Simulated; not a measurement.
# Simulated STM of Pd(110)-(1x3)-F, hollow site, part 2 of 3

Wanted: filled- and empty-state images of Pd(110)-(1x3)-F, hollow site.

Plane-wave DFT, r2SCAN, built-in PAW (the session's first sound run).

So far, work function, upper face (eV): step 2 (relaxation) 5.42.

**3. Band densities for the images**

This step: plane-wave DFT, r2SCAN, built-in PAW; Tersoff-Hamann images.

In the Tersoff-Hamann model the current follows the density of the states between the Fermi level and the bias, at the tip's place. That density is a faint tail, so the mesh is dense, empty bands are added and converged tightly, and narrow windows give the spectrum.

File input.yaml:

```yaml
crystal:
  lattice:
    - [11.67, 0.0, 0.0]
    - [0.0, 2.7506453788, 0.0]
    - [0.0, 0.0, 23.0012907576]
  atoms:
    - { symbol: Pd, position: [1.7e-09, 0.0, 0.3695444786] }
    - { symbol: Pd, position: [0.3333333317, 0.0, 0.3695444786] }
    - { symbol: Pd, position: [0.6666666667, 0.0, 0.3695444786] }
    - { symbol: Pd, position: [0.1666666667, 0.5, 0.4293377617] }
    - { symbol: Pd, position: [0.5000000017, 0.5, 0.4293377617] }
    - { symbol: Pd, position: [0.8333333317, 0.5, 0.4293377617] }
    - { symbol: Pd, position: [-0.0049020106, 0.0, 0.4886572773] }
    - { symbol: Pd, position: [0.338235344, 0.0, 0.4886572773] }
    - { symbol: Pd, position: [0.6666666667, 0.0, 0.4904248721] }
    - { symbol: Pd, position: [0.1666666667, 0.5, 0.5441306368] }
    - { symbol: Pd, position: [0.4971221101, 0.5, 0.5549783249] }
    - { symbol: Pd, position: [0.8362112232, 0.5, 0.5549783249] }
    - { symbol: Pd, position: [0.0031496508, 0.0, 0.6086143213] }
    - { symbol: Pd, position: [0.3301836826, 0.0, 0.6086143213] }
    - { symbol: Pd, position: [0.6666666667, 0.0, 0.6072819758] }
    - { symbol: F, position: [0.1666666667, 0.5, 0.6449544404] }
kpoints:
  mp_grid: { grid: [6, 22, 1] }
hamiltonian:
  xc: r2scan
scf:
  occupations: { method: fermi_dirac, width: 0.05 }
  convergence: { dr2_threshold: 1.0e-09 }
  n_extra_bands: 31
efield:
  axis: 3
  dipole_correction: true
  ramp_position: 0.97
  ramp_width: 0.06
output:
  band_densities:
    - { e_range: [-0.1, 0] }
    - { e_range: [-0.5, 0] }
    - { e_range: [-1.0, 0] }
    - { e_range: [0, 0.1] }
    - { e_range: [0, 0.5] }
    - { e_range: [0, 1.0] }
    - { e_range: [-2.0, -1.8] }
    - { e_range: [-1.8, -1.6] }
    - { e_range: [-1.6, -1.4] }
    - { e_range: [-1.4, -1.2] }
    - { e_range: [-1.2, -1.0] }
    - { e_range: [-1.0, -0.8] }
    - { e_range: [-0.8, -0.6] }
    - { e_range: [-0.6, -0.4] }
    - { e_range: [-0.4, -0.2] }
    - { e_range: [-0.2, 0.0] }
    - { e_range: [0.0, 0.2] }
    - { e_range: [0.2, 0.4] }
    - { e_range: [0.4, 0.6] }
    - { e_range: [0.6, 0.8] }
    - { e_range: [0.8, 1.0] }
    - { e_range: [1.0, 1.2] }
    - { e_range: [1.2, 1.4] }
    - { e_range: [1.4, 1.6] }
    - { e_range: [1.6, 1.8] }
    - { e_range: [1.8, 2.0] }
  band_residual_tolerance: 0.0001
  dos: { projected: true, e_range: [-5, 4] }
  write_potential: true
  write_density: true
  volumetric_format: npy
basis:
  ecutwfc: "600 eV"
```

The run is started by

```console
$ dft run input.yaml --threads 4 --pin off --max-ram 12288MiB --backend cpu --events-out ev --progress --plain --runs-dir out
```

Numbers of over 12 decimals in the logs are rounded to 6 here.

Log:

```text
[...]
Crystal: 16 atoms, lattice volume = 738.342 Å³
Basis set: ecut = 600 eV, 24703 PW (Γ), exchange–correlation on 384×96×768 points (64 copies of the dense FFT grid, shifted against one another)
Bands: 170, of which v1, the nominal top of the filled ones, is band 139 counted from 1 (138 counted from 0)
Symmetry: 4 space group operations
[...]
k-points: 48 of 132
[...]
SCF iter   1: F=—  HF=-105587.843945 eV  |F-HF|=—  |Δ(HF+E_count)|=         —  Δρ=1.34e-2  dr2=2.12e0  dr2_τ=1.97e-1  ethr=1.77e-3  p=-0.112 e·Å  D=-2.74e-2 V/Å  ΔV_dip=0.63 eV  dr2_dipole=1.34e-1  V_vac-E_F(+/−)=5.53/4.90 eV  ⟨swp⟩=7.5  Hψ=36835  notcnv=0  defer=426
[...]
SCF iter  23: F=-105587.952687 eV  HF=-105587.952687 eV  |F-HF|=6.98e-10  |Δ(HF+E_count)|=  2.91e-11  Δρ=1.61e-7  dr2=5.61e-10  dr2_τ=1.34e-11  ethr=1.00e-12  p=-0.120 e·Å  D=-2.95e-2 V/Å  ΔV_dip=0.68 eV  dr2_dipole=8.60e-13  V_vac-E_F(+/−)=5.44/4.77 eV  ⟨swp⟩=1.1  Hψ=15838  notcnv=0
SCF 1 converged in 23 iterations: F = -105587.952687 eV  dr2 = 5.61e-10
[...]
WARN: The input density's exchange-correlation potential varies sharply where the density is thin. Do not read a vacuum level from v_tot or v_xc, or from such a field of the output density. On a cell that repeats whose density bears no net charge and no dipole along the vacuum's axis use v_es (v_loc + v_h of the components); under efield.dipole_correction with no amplitude use v_es + v_field, which holds any external [...]
SCF converged after 23 iterations
[...]
Free energy (F): -105587.952687 eV
[...]
Internal energy: -105587.661096 eV  (E = F + TS)
E sigma→0 (E₀):  -105587.806892 eV
Entropy (-TS):   -0.291592 eV (-18.224 meV/atom)
Fermi energy:    2.392049 eV
Dipole field:    D = -0.029449 V/Å  (p = -0.120163 e·Å, saw-weighted, corrected)
Work function:   Φ+ = 5.4441 eV   Φ− = 4.7667 eV
[...]
--- Band table (eV; the first three rows and the last of 48) ---
  k-point 0: bands = [... 135 lower, 2.1662, 2.1737, 2.2259, 2.2790, 2.2932, 2.3500, 2.3656, 2.4896, ... 27 higher]
  k-point 1: bands = [... 135 lower, 2.1225, 2.1389, 2.1911, 2.3049, 2.3289, 2.3656, 2.3787, 2.4339, ... 27 higher]
  k-point 2: bands = [... 135 lower, 2.0988, 2.1887, 2.2348, 2.2769, 2.2818, 2.3285, 2.3551, 2.4670, ... 27 higher]
  k-point 47: bands = [... 135 lower, 2.5457, 2.5496, 2.5692, 2.5859, 5.0879, 5.2542, 5.2547, 5.3055, ... 27 higher]
--- Band densities, each state counted as filled ---
  window                                       electrons  max residual (eV)  cut levels
  e_range: [-0.1, 0]                            4.378788             1.3e-6           0
  e_range: [-0.5, 0]                           20.015152             1.3e-6           0
  e_range: [-1, 0]                             35.893939             1.3e-6           0
  e_range: [0, 0.1]                             3.303030             1.7e-6           0
  e_range: [0, 0.5]                             7.378788             1.3e-5           0
  e_range: [0, 1]                               9.363636             4.3e-5           0
  e_range: [-2, -1.8]                           6.409091             1.2e-6           0
  e_range: [-1.8, -1.6]                         4.909091             1.0e-6           0
  e_range: [-1.6, -1.4]                         6.181818             1.1e-6           0
  e_range: [-1.4, -1.2]                         7.848485             1.1e-6           0
  e_range: [-1.2, -1]                           5.863636             1.1e-6           0
  e_range: [-1, -0.8]                           6.303030             1.0e-6           0
  e_range: [-0.8, -0.6]                         5.712121             1.0e-6           0
  e_range: [-0.6, -0.4]                         7.833333             1.1e-6           0
  e_range: [-0.4, -0.2]                         8.303030             1.2e-6           0
  e_range: [-0.2, 0]                            7.742424             1.3e-6           0
  e_range: [0, 0.2]                             6.030303             1.2e-5           0
  e_range: [0.2, 0.4]                           1.212121             1.3e-5           0
  e_range: [0.4, 0.6]                           0.363636             1.7e-5           0
  e_range: [0.6, 0.8]                           0.848485             3.9e-5           0
  e_range: [0.8, 1]                             0.909091             4.3e-5           0
  e_range: [1, 1.2]                             0.939394             2.4e-5           0
  e_range: [1.2, 1.4]                           0.545455             1.5e-5           0
  e_range: [1.4, 1.6]                           0.757576             1.2e-5           0
  e_range: [1.6, 1.8]                           0.636364             1.1e-5           0
  e_range: [1.8, 2]                             1.045455             3.7e-5           0
```

Run time: 34 min. Hardware: 4 threads of Arm Neoverse N1, shared host; peak memory 9.4 GiB; 2.3 h of CPU time.

This step gave:

```yaml
energy_at_zero_smearing: -105587.8069 eV
work_function_upper_face: 5.444 eV
work_function_lower_face: 4.767 eV
dipole_along_the_normal: -0.1202 e·Å
decay_constant_at_minus_0p1_v: 1.333 Å⁻¹
decay_constant_at_minus_0p5_v: 1.346 Å⁻¹
decay_constant_at_minus_1_v: 1.355 Å⁻¹
decay_constant_at_plus_0p1_v: 1.331 Å⁻¹
decay_constant_at_plus_0p5_v: 1.308 Å⁻¹
decay_constant_at_plus_1_v: 1.149 Å⁻¹
step_between_the_vacuum_levels: 0.6774 eV
```

Tip height over the top atom over a1 and a2. Constant current at the density 7.420e-07 e/Å^3, sample bias +0.1 V.

Values in Å, 12 rows by 16 columns, each cell a mean:
```
3.05 3.05 3.08 3.08 3.05 3.05 3.05 3.00 2.95 2.98 3.03 3.03 2.98 2.95 3.00 3.05
3.04 3.05 3.09 3.09 3.05 3.04 3.03 2.99 2.94 2.97 3.01 3.01 2.97 2.94 2.99 3.03
3.02 3.05 3.11 3.11 3.05 3.02 3.01 2.97 2.92 2.94 2.97 2.97 2.94 2.92 2.97 3.01
2.99 3.04 3.13 3.13 3.04 2.99 2.98 2.94 2.90 2.90 2.92 2.92 2.90 2.90 2.94 2.98
2.97 3.04 3.14 3.14 3.04 2.97 2.95 2.92 2.88 2.87 2.88 2.88 2.87 2.88 2.92 2.95
2.96 3.04 3.15 3.15 3.04 2.96 2.94 2.91 2.87 2.86 2.86 2.86 2.86 2.87 2.91 2.94
2.97 3.04 3.15 3.15 3.04 2.97 2.94 2.92 2.87 2.86 2.86 2.86 2.86 2.87 2.92 2.94
2.98 3.04 3.14 3.14 3.04 2.98 2.96 2.93 2.89 2.89 2.90 2.90 2.89 2.89 2.93 2.96
3.01 3.05 3.12 3.12 3.05 3.01 2.99 2.96 2.91 2.92 2.95 2.95 2.92 2.91 2.96 2.99
3.03 3.05 3.10 3.10 3.05 3.03 3.02 2.98 2.93 2.95 2.99 2.99 2.95 2.93 2.98 3.02
3.05 3.05 3.08 3.08 3.05 3.05 3.04 3.00 2.95 2.98 3.02 3.02 2.98 2.95 3.00 3.04
3.05 3.05 3.08 3.08 3.05 3.05 3.05 3.00 2.96 2.99 3.03 3.03 2.99 2.96 3.00 3.05
```
Columns: a1 from 0 to 0.958; rows upwards: a2 from 0 to 0.958.

Tip height over the top atom over a1 and a2. Constant current at the density 2.630e-07 e/Å^3, sample bias +1 V.

Values in Å, 12 rows by 16 columns, each cell a mean:
```
4.75 4.62 4.52 4.52 4.62 4.75 4.91 5.02 5.13 5.21 5.26 5.26 5.21 5.13 5.02 4.91
4.75 4.62 4.52 4.52 4.62 4.75 4.91 5.02 5.13 5.21 5.26 5.26 5.21 5.14 5.02 4.91
4.75 4.63 4.52 4.52 4.63 4.75 4.91 5.02 5.13 5.21 5.26 5.26 5.21 5.13 5.02 4.91
4.75 4.63 4.53 4.53 4.63 4.75 4.91 5.02 5.13 5.21 5.26 5.26 5.21 5.13 5.02 4.91
4.75 4.63 4.53 4.53 4.63 4.75 4.91 5.02 5.13 5.21 5.26 5.26 5.21 5.13 5.02 4.91
4.75 4.63 4.53 4.53 4.63 4.75 4.91 5.02 5.13 5.21 5.26 5.26 5.21 5.13 5.02 4.91
4.75 4.63 4.53 4.53 4.63 4.75 4.91 5.02 5.13 5.21 5.26 5.26 5.21 5.13 5.02 4.91
4.75 4.63 4.53 4.53 4.63 4.75 4.91 5.02 5.13 5.21 5.26 5.26 5.21 5.13 5.02 4.91
4.75 4.63 4.52 4.52 4.63 4.75 4.91 5.02 5.14 5.21 5.26 5.26 5.21 5.13 5.02 4.91
4.75 4.62 4.52 4.52 4.63 4.75 4.91 5.02 5.14 5.21 5.26 5.26 5.21 5.13 5.02 4.91
4.75 4.62 4.52 4.52 4.62 4.75 4.91 5.02 5.14 5.21 5.26 5.26 5.21 5.14 5.02 4.91
4.75 4.62 4.52 4.52 4.62 4.75 4.91 5.02 5.14 5.21 5.26 5.26 5.21 5.14 5.02 4.91
```
Columns: a1 from 0 to 0.958; rows upwards: a2 from 0 to 0.958.

Tip height over the top atom over a1 and a2. Constant current at the density 1.828e-06 e/Å^3, sample bias -0.1 V.

Values in Å, 12 rows by 16 columns, each cell a mean:
```
3.03 3.05 3.09 3.09 3.05 3.03 2.96 2.86 2.85 2.99 3.14 3.14 2.99 2.85 2.86 2.96
3.02 3.06 3.11 3.11 3.06 3.02 2.95 2.85 2.84 2.98 3.12 3.12 2.98 2.84 2.85 2.95
3.01 3.06 3.13 3.13 3.06 3.01 2.93 2.84 2.82 2.96 3.10 3.10 2.96 2.82 2.84 2.93
3.00 3.07 3.15 3.15 3.07 3.00 2.91 2.82 2.81 2.94 3.08 3.08 2.94 2.81 2.82 2.91
2.99 3.07 3.16 3.16 3.07 2.99 2.89 2.80 2.79 2.92 3.06 3.06 2.92 2.79 2.80 2.89
2.98 3.07 3.17 3.17 3.07 2.98 2.88 2.80 2.79 2.91 3.04 3.04 2.91 2.79 2.80 2.88
2.98 3.07 3.17 3.17 3.07 2.98 2.89 2.80 2.79 2.92 3.05 3.05 2.92 2.79 2.80 2.89
2.99 3.07 3.15 3.15 3.07 2.99 2.90 2.81 2.80 2.93 3.07 3.07 2.93 2.80 2.81 2.90
3.00 3.07 3.14 3.14 3.07 3.00 2.92 2.83 2.81 2.95 3.09 3.09 2.95 2.81 2.83 2.92
3.02 3.06 3.12 3.12 3.06 3.02 2.94 2.85 2.83 2.97 3.11 3.11 2.97 2.83 2.85 2.94
3.02 3.06 3.10 3.10 3.06 3.02 2.96 2.86 2.84 2.99 3.13 3.13 2.99 2.84 2.86 2.96
3.03 3.05 3.09 3.09 3.05 3.03 2.96 2.86 2.85 3.00 3.14 3.14 3.00 2.85 2.86 2.96
```
Columns: a1 from 0 to 0.958; rows upwards: a2 from 0 to 0.958.

Tip height over the top atom over a1 and a2. Constant current at the density 3.992e-08 e/Å^3, sample bias -0.5 V.

Ten even steps from '_' (4.89 Å) to '@' (5.08 Å):
```
%%@@@@@@@@@@@@@@%%##==::____::--==--::____::==##
%%@@@@@@@@@@@@@@%%##==::____::--==--::____::==##
%%@@@@@@@@@@@@@@%%##==::____::--==--::____::==##
%%@@@@@@@@@@@@@@%%##==::____..--==--..____::==##
%%@@@@@@@@@@@@@@%%**==::____..------..____::==**
%%@@@@@@@@@@@@@@%%**==::____..------..____::==**
%%@@@@@@@@@@@@@@%%**==..____..------..____..==**
%%@@@@@@@@@@@@@@%%**==..____..------..____..==**
%%@@@@@@@@@@@@@@%%**==..____..::--::..____..==**
%%@@@@@@@@@@@@@@%%**==..____..::--::..____..==**
%%@@@@@@@@@@@@@@%%**==..____..::--::..____..==**
%%@@@@@@@@@@@@@@%%**==..____..::--::..____..==**
%%@@@@@@@@@@@@@@%%**==..____..::--::..____..==**
%%@@@@@@@@@@@@@@%%**==..____..::--::..____..==**
%%@@@@@@@@@@@@@@%%**==..____..::--::..____..==**
%%@@@@@@@@@@@@@@%%**==..____..------..____..==**
%%@@@@@@@@@@@@@@%%**==..____..------..____..==**
%%@@@@@@@@@@@@@@%%**==::____..------..____::==**
%%@@@@@@@@@@@@@@%%**==::____..------..____::==**
%%@@@@@@@@@@@@@@%%##==::____..--==--..____::==##
%%@@@@@@@@@@@@@@%%##==::____::--==--::____::==##
%%@@@@@@@@@@@@@@%%##==::____::--==--::____::==##
%%@@@@@@@@@@@@@@%%##==::____::--==--::____::==##
%%@@@@@@@@@@@@@@%%##==::____::--==--::____::==##
```
Columns: a1 from 0 to 0.958; rows upwards: a2 from 0 to 0.958.

Density over a1 and a2. Constant height 5 Å over the top atom, sample bias -0.5 V.

Ten even steps from '_' (3.02 × 1e-8 e/Å³) to '@' (4.99 × 1e-8 e/Å³):
```
%%@@@@@@@@@@@@@@%%**==..____..::--::..____..==**
%%@@@@@@@@@@@@@@%%**==..____..::--::..____..==**
%%@@@@@@@@@@@@@@%%**==..____..::--::..____..==**
%%@@@@@@@@@@@@@@%%**==..____..::--::..____..==**
%%@@@@@@@@@@@@@@%%**--..____..::--::..____..--**
%%@@@@@@@@@@@@@@%%**--..____..::--::..____..--**
%%@@@@@@@@@@@@@@%%**--..____..::--::..____..--**
%%@@@@@@@@@@@@@@%%**--..____..::::::..____..--**
%%@@@@@@@@@@@@@@%%**--..____..::::::..____..--**
##@@@@@@@@@@@@@@##**--..____..::::::..____..--**
##@@@@@@@@@@@@@@##**--..____..::::::..____..--**
##@@@@@@@@@@@@@@##**--..____..::::::..____..--**
##@@@@@@@@@@@@@@##**--..____..::::::..____..--**
##@@@@@@@@@@@@@@##**--..____..::::::..____..--**
%%@@@@@@@@@@@@@@%%**--..____..::::::..____..--**
%%@@@@@@@@@@@@@@%%**--..____..::::::..____..--**
%%@@@@@@@@@@@@@@%%**--..____..::--::..____..--**
%%@@@@@@@@@@@@@@%%**--..____..::--::..____..--**
%%@@@@@@@@@@@@@@%%**--..____..::--::..____..--**
%%@@@@@@@@@@@@@@%%**==..____..::--::..____..==**
%%@@@@@@@@@@@@@@%%**==..____..::--::..____..==**
%%@@@@@@@@@@@@@@%%**==..____..::--::..____..==**
%%@@@@@@@@@@@@@@%%**==..____..::--::..____..==**
%%@@@@@@@@@@@@@@%%**==..____..::--::..____..==**
```
Columns: a1 from 0 to 0.958; rows upwards: a2 from 0 to 0.958.

Table of local density of states 4 A over the top atom by energy, zero at the Fermi level; values in e/(Å³ eV):

```csv
energy (eV),mean over the cell,over F (atom 16),over Pd (atom 13)
-1.90,2.0e-7,1.4e-7,1.6e-7
-1.70,2.3e-7,2.2e-7,2.3e-7
-1.50,3.5e-7,2.2e-7,3.1e-7
-1.30,4.1e-7,3.5e-7,3.7e-7
-1.10,2.9e-7,1.1e-7,2.7e-7
-0.90,6.6e-7,7.4e-8,5.7e-7
-0.70,8.3e-7,1.7e-7,7.0e-7
-0.50,9.4e-7,9.8e-7,1.2e-6
-0.30,1.2e-6,1.4e-6,1.6e-6
-0.10,1.2e-6,1.7e-6,1.2e-6
-0.05,1.2e-6,1.8e-6,1.3e-6
0.05,5.0e-7,6.8e-7,5.3e-7
0.10,5.3e-7,8.3e-7,4.7e-7
0.30,4.4e-7,2.6e-7,2.1e-7
0.50,6.7e-7,1.8e-7,3.5e-7
0.70,6.6e-6,1.2e-6,3.5e-6
0.90,4.9e-6,1.8e-6,3.5e-6
1.10,5.4e-6,3.2e-6,5.5e-6
1.30,4.1e-6,2.4e-6,4.1e-6
1.50,3.6e-6,2.8e-6,3.8e-6
1.70,3.3e-6,2.1e-6,3.3e-6
1.90,3.9e-6,3.8e-6,4.1e-6
```

States from 0 to 1 eV. The planar mean of the window's density by height over the top atom:

```csv
height over the top atom (Å),planar mean of the window's density (e/Å³)
1.50,7.3e-4
1.75,4.2e-4
2.00,2.5e-4
2.25,1.4e-4
2.50,8.0e-5
2.75,4.6e-5
3.00,2.6e-5
3.25,1.5e-5
3.50,8.3e-6
3.75,4.7e-6
4.00,2.6e-6
4.25,1.5e-6
4.50,8.3e-7
4.75,4.7e-7
5.00,2.6e-7
5.25,1.5e-7
5.50,8.4e-8
5.75,4.8e-8
6.00,2.7e-8
6.25,1.6e-8
6.50,9.6e-9
6.75,6.0e-9
```

Projected DOS per atom over height of the atomic layer and energy from the Fermi level. Layers: Pd3 Pd3 Pd3 Pd3 Pd3 F from below.

Ten even steps from '_' (0.01 states/eV) to '@' (2.94 states/eV), each cell a mean:
```
____________
____________
____________
____________
____________
____________
____________
____________
____________
++++****++..
@@%%**%%@@..
%%**==**%%__
%%++**++%%..
@@--++--@@..
%%++++++##..
%%####**##..
++****##++::
**%%==%%**--
--++====----
::**##++::::
..**@@++::==
..==**++..**
```
Columns: height of the atomic layer (Å) from 8.5 to 14.8 (not evenly spaced); rows upwards: energy from the Fermi level (eV) from -4.97 to 3.92.

Band density in the ca plane at fractional y = 0.500, with atoms of Pd and F within 0.2 Å of it.

Ten steps, logarithmic in the rise over the least value, from '0' (0.00 Å⁻³) to '9' (0.24 Å⁻³), each cell a mean:
```
00000010000000000000110000000000000000000000
00000001222200012222100000000000000000000000
00000013667630136676310000000000000000000000
00000014788730147886310000000000000000000000
00000014788730147886310000000000000000000000
00000002554420034443100000000000000000000000
00000000111100001110000000000000000000000000
00000010000001000000110000000000000000000000
00000010000000000000110000000000000000000000
00000001222210012221000000000000000000000000
00000013666630146665200000000000000000000000
00000014798730147986310000000000000000000000
00000014788730147887310000000000000000000000
00000002445420024554200000000000000000000000
00000000111100001111000000000000000000000000
00000110000000000000110000000000000000000000
00000110000000000000111000000000000000000000
00000001233200022321100000000000000000000000
00000024677531367774103331000000000000000000
00000136899851699997337763100000000000000000
00000135888741589996226652100000000000000000
00000012455420245553101111000000000000000000
00000000011100001110110000000000000000000000
00000110000000000000110000000000000000000000
```
Columns run along c (16.0 Å, from fractional 0.28 to 0.97 of the cell), rows up along a (11.7 Å). Atoms in or near the plane, at fractional coordinates: Pd at (0.43, 0.17), Pd at (0.43, 0.50), Pd at (0.43, 0.83), Pd at (0.54, 0.17), Pd at (0.55, 0.50), Pd at (0.55, 0.84), F at (0.64, 0.17).

(Continued in part 3 of 3.)

[Logs are printed without paths, hosts, clocks, repeated set-up lines and the standing remarks that a program may print on its own settings, such as how far it seeks lower states.]

[Hosts, paths, dates, database ids (printed as entryN), source tags and the programs' standing remarks are cut or masked in the printed files.]
